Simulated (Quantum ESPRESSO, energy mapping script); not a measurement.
# TiClO monolayer: energy mapping under PBE+U (3.45 eV), QE, GBRV (strain in the plane to area × 1.05), part 2 of 2

Aim: the exchange couplings of TiClO monolayer from the energies of a few collinear orders, and the ordering temperature that they give.

PBE with U = 3.45 eV on Ti d, ortho-atomic projectors; plane waves, U on orthogonalised atomic orbitals unless named otherwise, collinear spin, no spin–orbit coupling.

So far. Step 2 (Order 1: parallel, cell A of 6 atoms): The run ends ferromagnetic. Step 3 (Compensated +− start in cell A (6 atoms)): The run ends antiferromagnetic, 669.89 meV a magnetic atom above the parallel order of its cell, a difference that unlike orbital or electronic states can set, not exchange alone (energies taken at zero occupation width, not the printed F).

### Step 4. Parallel start in cell B (12 atoms)

Level of this step: PBE with U = 3.45 eV on Ti d, ortho-atomic projectors, GBRV potentials (Quantum ESPRESSO).

A new cell needs its own zero of energy.

Contents of pw.in:

```
&control
  calculation = 'scf'
  prefix = 'pw'
  outdir = './tmp/'
  pseudo_dir = './pseudo/'
  verbosity = 'low'
/
&system
  ibrav = 0
  nat = 12
  ntyp = 3
  ecutwfc = 45
  ecutrho = 360
  nbnd = 72
  occupations = 'smearing'
  smearing = 'fd'
  degauss = 0.00367493
  nspin = 2
  starting_magnetization(1) = 0.0833
/
&electrons
  conv_thr = 3.0e-08
  electron_maxstep = 120
  mixing_beta = 0.3
  mixing_mode = 'plain'
/
ATOMIC_SPECIES
  Ti 47.8670 Ti.upf
  Cl 35.4500 Cl.upf
  O 15.9990 O.upf
CELL_PARAMETERS angstrom
  6.92693872 0.00000000 0.00000000
  0.00000000 3.88359434 0.00000000
  0.00000000 0.00000000 20.13920000
ATOMIC_POSITIONS crystal
  Ti 0.00000000 0.50000000 0.54864400
  Ti 0.50000000 0.50000000 0.54864400
  Ti 0.25000000 0.00000000 0.45135600
  Ti 0.75000000 0.00000000 0.45135600
  Cl 0.25000000 0.50000000 0.62759200
  Cl 0.75000000 0.50000000 0.62759200
  O 0.25000000 0.50000000 0.47408300
  O 0.75000000 0.50000000 0.47408300
  O 0.00000000 0.00000000 0.52591700
  O 0.50000000 0.00000000 0.52591700
  Cl 0.00000000 0.00000000 0.37240800
  Cl 0.50000000 0.00000000 0.37240800
K_POINTS automatic
  4 6 1 0 0 0
HUBBARD {ortho-atomic}
U Ti-3d 3.45
```

On the command line:

```bash
OMP_NUM_THREADS=1 mpirun -n 4 pw.x -nk 4 -in pw.in > pw.out
```

The log of the run:

```text
[banner, memory and clock lines left out]
Program PWSCF v.7.5 starts
[...]
unit-cell volume          =    3656.0659 (a.u.)^3
     number of atoms/cell      =           12
[...]
number of electrons       =       100.00
     number of Kohn-Sham states=           72
     kinetic-energy cutoff     =      45.0000  Ry
     charge density cutoff     =     360.0000  Ry
[...]
The total energy is F=E-TS. E is the sum of the following terms:
     one-electron contribution =   -4658.11821305 Ry
     hartree contribution      =    2335.29527946 Ry
     xc contribution           =    -139.45369105 Ry
     ewald contribution        =    1721.55891961 Ry
     Hubbard energy            =       0.48779045 Ry
     total magnetization       =     4.00 Bohr mag/cell
     absolute magnetization    =     4.31 Bohr mag/cell
     convergence has been achieved in  15 iterations
[key lines of the parts left out:]
!    total energy              =    -740.22991458 Ry
the Fermi energy is    -0.5085 ev
```

The job ended after 4.6 min (4 MPI ranks of Arm Neoverse V2, shared host; peak memory 3.2 GiB).

The run ends ferromagnetic. For each magnetic atom its energy differs from the parallel run of the first cell by 0.00 meV, an error that one common reference would have brought in.

### Step 5. Order 4: compensated +−+−, cell B of 12 atoms

This order reverses 2 of the 4 neighbours at 3.26 Å and 2 of the 2 neighbours at 3.46 Å, counted for an average magnetic atom.

pw.in: that of step 4 with these lines changed.

```diff
@@ -10,6 +10,6 @@
   nat = 12
-  ntyp = 3
+  ntyp = 4
   ecutwfc = 45
   ecutrho = 360
-  nbnd = 72
+  nbnd = 69
   occupations = 'smearing'
@@ -19,2 +19,3 @@
   starting_magnetization(1) = 0.0833
+  starting_magnetization(2) = -0.0833
 /
@@ -27,3 +28,4 @@
 ATOMIC_SPECIES
-  Ti 47.8670 Ti.upf
+  Ti1 47.8670 Ti.upf
+  Ti2 47.8670 Ti.upf
   Cl 35.4500 Cl.upf
@@ -35,6 +37,6 @@
 ATOMIC_POSITIONS crystal
-  Ti 0.00000000 0.50000000 0.54864400
-  Ti 0.50000000 0.50000000 0.54864400
-  Ti 0.25000000 0.00000000 0.45135600
-  Ti 0.75000000 0.00000000 0.45135600
+  Ti1 0.00000000 0.50000000 0.54864400
+  Ti2 0.50000000 0.50000000 0.54864400
+  Ti1 0.25000000 0.00000000 0.45135600
+  Ti2 0.75000000 0.00000000 0.45135600
   Cl 0.25000000 0.50000000 0.62759200
@@ -50,2 +52,3 @@
 HUBBARD {ortho-atomic}
-U Ti-3d 3.45
+U Ti1-3d 3.45
+U Ti2-3d 3.45
```

The log of the run:

```text
[banner, memory and clock lines left out]
Program PWSCF v.7.5 starts
[...]
unit-cell volume          =    3656.0659 (a.u.)^3
     number of atoms/cell      =           12
[...]
number of electrons       =       100.00
     number of Kohn-Sham states=           69
     kinetic-energy cutoff     =      45.0000  Ry
     charge density cutoff     =     360.0000  Ry
[...]
The total energy is F=E-TS. E is the sum of the following terms:
     one-electron contribution =   -4657.97818368 Ry
     hartree contribution      =    2335.13285418 Ry
     xc contribution           =    -139.43764964 Ry
     ewald contribution        =    1721.55891961 Ry
     Hubbard energy            =       0.49129462 Ry
     total magnetization       =    -0.00 Bohr mag/cell
     absolute magnetization    =     4.17 Bohr mag/cell
     convergence has been achieved in  15 iterations
[key lines of the parts left out:]
!    total energy              =    -740.23276491 Ry
the Fermi energy is    -0.2798 ev
```

It took 4.7 min on 4 MPI ranks; peak memory 3.3 GiB; 19 min of CPU time.

The run ends antiferromagnetic, 9.70 meV a magnetic atom below the parallel order of its cell, a difference that unlike orbital or electronic states can set, not exchange alone.

### Step 6. Run 5 (uncompensated +++−; cell B, 12 atoms)

This order reverses 2 of the 4 neighbours at 3.26 Å and 1 of the 2 neighbours at 3.46 Å, counted for an average magnetic atom.

pw.in: that of step 5 with these lines changed.

```diff
@@ -13,3 +13,3 @@
   ecutrho = 360
-  nbnd = 69
+  nbnd = 71
   occupations = 'smearing'
@@ -38,3 +38,3 @@
   Ti1 0.00000000 0.50000000 0.54864400
-  Ti2 0.50000000 0.50000000 0.54864400
+  Ti1 0.50000000 0.50000000 0.54864400
   Ti1 0.25000000 0.00000000 0.45135600
```

The log of the run:

```text
[banner, memory and clock lines left out]
Program PWSCF v.7.5 starts
[...]
unit-cell volume          =    3656.0659 (a.u.)^3
     number of atoms/cell      =           12
[...]
number of electrons       =       100.00
     number of Kohn-Sham states=           71
     kinetic-energy cutoff     =      45.0000  Ry
     charge density cutoff     =     360.0000  Ry
[...]
The total energy is F=E-TS. E is the sum of the following terms:
     one-electron contribution =   -4658.04700357 Ry
     hartree contribution      =    2335.21242932 Ry
     xc contribution           =    -139.44529339 Ry
     ewald contribution        =    1721.55891961 Ry
     Hubbard energy            =       0.48957024 Ry
     total magnetization       =     2.00 Bohr mag/cell
     absolute magnetization    =     4.24 Bohr mag/cell
     convergence has been achieved in  17 iterations
[key lines of the parts left out:]
!    total energy              =    -740.23137778 Ry
the Fermi energy is    -0.5173 ev
```

Elapsed: 5.3 min, on 4 MPI ranks; peak memory 3.2 GiB; 21 min of CPU time.

The run ends ferrimagnetic, 4.98 meV a magnetic atom below the parallel order of its cell, a difference that unlike orbital or electronic states can set, not exchange alone.

### Step 7. The fit

Each energy difference is a sum of couplings weighted by the pairs that the order reverses. A few near shells are fitted to the differences by least squares. Energies are those extrapolated to zero occupation width, not the free energies F.

The orders that converged (zero: parallel moments in the same cell):

| order | atoms | energy (meV a magnetic atom) | moments (μB) | moments kept as typed | opposed neighbours at 3.26, 3.46 Å |
| --- | --- | --- | --- | --- | --- |
| parallel in cell A | 6 | 0.00 | 0.71 | yes | 0, 0 |
| compensated +− in cell A | 6 | 669.89 | 0.72 | yes | 4, 0 |
| parallel in cell B | 12 | 0.00 | 0.71 | yes | 0, 0 |
| compensated +−+− in cell B | 12 | -9.70 | 0.69 | yes | 2, 2 |
| uncompensated +++− in cell B | 12 | -4.98 | 0.69 to 0.71 | yes | 2, 1 |

The Heisenberg fit (each pair counts twice, positive J is ferromagnetic):

| pair | distance (Å) | neighbours | J (meV) |
| --- | --- | --- | --- |
| Ti–Ti | 3.26 | 4 | 79.7 |
| Ti–Ti | 3.46 | 2 | -98.1 |

### Step 8. What came out

```
couplings : not to be trusted
```

The warning signs here (some orders are gapless and others have a gap; open shells started apart) can come from unlike orbital states, and these open shells were not started from one set of occupation matrices, so the fitted couplings are not taken as the crystal's.

[Logs and program files are shortened in this print: banners, set-up blocks, solver, clock and traceback lines can be left out without a mark of their own.]

[Logs are printed without paths, hosts, clocks, repeated set-up lines and the standing remarks that a program may print on its own settings, such as how far it seeks lower states.]

[Hosts, paths, dates, database ids (printed as entryN), source tags and the programs' standing remarks are cut or masked in the printed files.]

[Where a cell is said to come from a database of computed structures, the database is the Materials Project.]
